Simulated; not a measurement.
# 2H-TiBr2 monolayer: gap against applied field, fitted and tested on a withheld row

System: 2H-TiBr2 monolayer, 2 Br and 1 Ti in the cell. Cell as run: a = 3.434, b = 3.434, c = 21.378 Å, angles 90.0, 90.0, 120.0°, 3 atoms. From the study “2H-TiBr2 monolayer in a perpendicular field”.

Method: plane-wave DFT, PBE-D4, built-in PAW; response to a field along the normal, atoms held. Semilocal functionals give gaps that are too small, and excitons are not included. The field series itself is without spin-orbit coupling.

The smaller of the gaps on the path and on the k-mesh, counted as 0 under 0.03 eV.

Results; the value marked ? is withheld:

```csv
applied field (V/Å),gap (eV)
-0.25,0.7978
-0.03,0.7996
0,0.7996
0.03,0.7996
0.15,?
0.25,0.7978
```

Fit the rows given and predict the gap at applied field = 0.15 V/Å.

**Law.** A field shifts band edges to first order where they sit on different layers and to second order through mixing, so the gap is fitted as a parabola in the field. In symbols, E_g = c0 + c1 F + c2 F², with gap in eV.

**Fit.** Least squares on 5 rows gives c0 = 0.799617, c1 = 0 and c2 = -0.029076.

```csv
applied field (V/Å),computed,fit,computed − fit
-0.25,0.7978,0.79780,0.00000
-0.03,0.7996,0.79959,0.00001
0,0.7996,0.79962,-0.00002
0.03,0.7996,0.79959,0.00001
0.25,0.7978,0.79780,0.00000
```

The linear term is 0 eV per V/Å and the quadratic one -0.0291 eV per (V/Å)².

**Prediction.** At applied field = 0.15 V/Å the law predicts 0.79896 eV. The computed value is 0.7990 eV, within one unit of its last digit of the prediction. The row lies between fitted rows, so this is an interpolation. The miss is of the size of the rounding of the printed values.

Measured cost of this study's runs, whether or not they are used above (PBE-D4, TiBr2, 3 atoms, k-mesh 18×18×1, cutoff 420 eV), all on 4 threads of Arm Neoverse V1, shared host:

| run | runs | wall time |
| --- | --- | --- |
| SCF, bands and DOS | 2 | 12 s each |
| SCF and bands | 4 | 7.4 to 7.7 s each |

[Logs are printed without paths, hosts, clocks, repeated set-up lines and the standing remarks that a program may print on its own settings, such as how far it seeks lower states.]

[Hosts, paths, dates, database ids (printed as entryN), source tags and the programs' standing remarks are cut or masked in the printed files.]

[Maps of the electrostatic potential energy from the program leave out the sawtooth potential of an applied field or a dipole correction, so their vacuum need not be flat; planar profiles and work functions include it.]
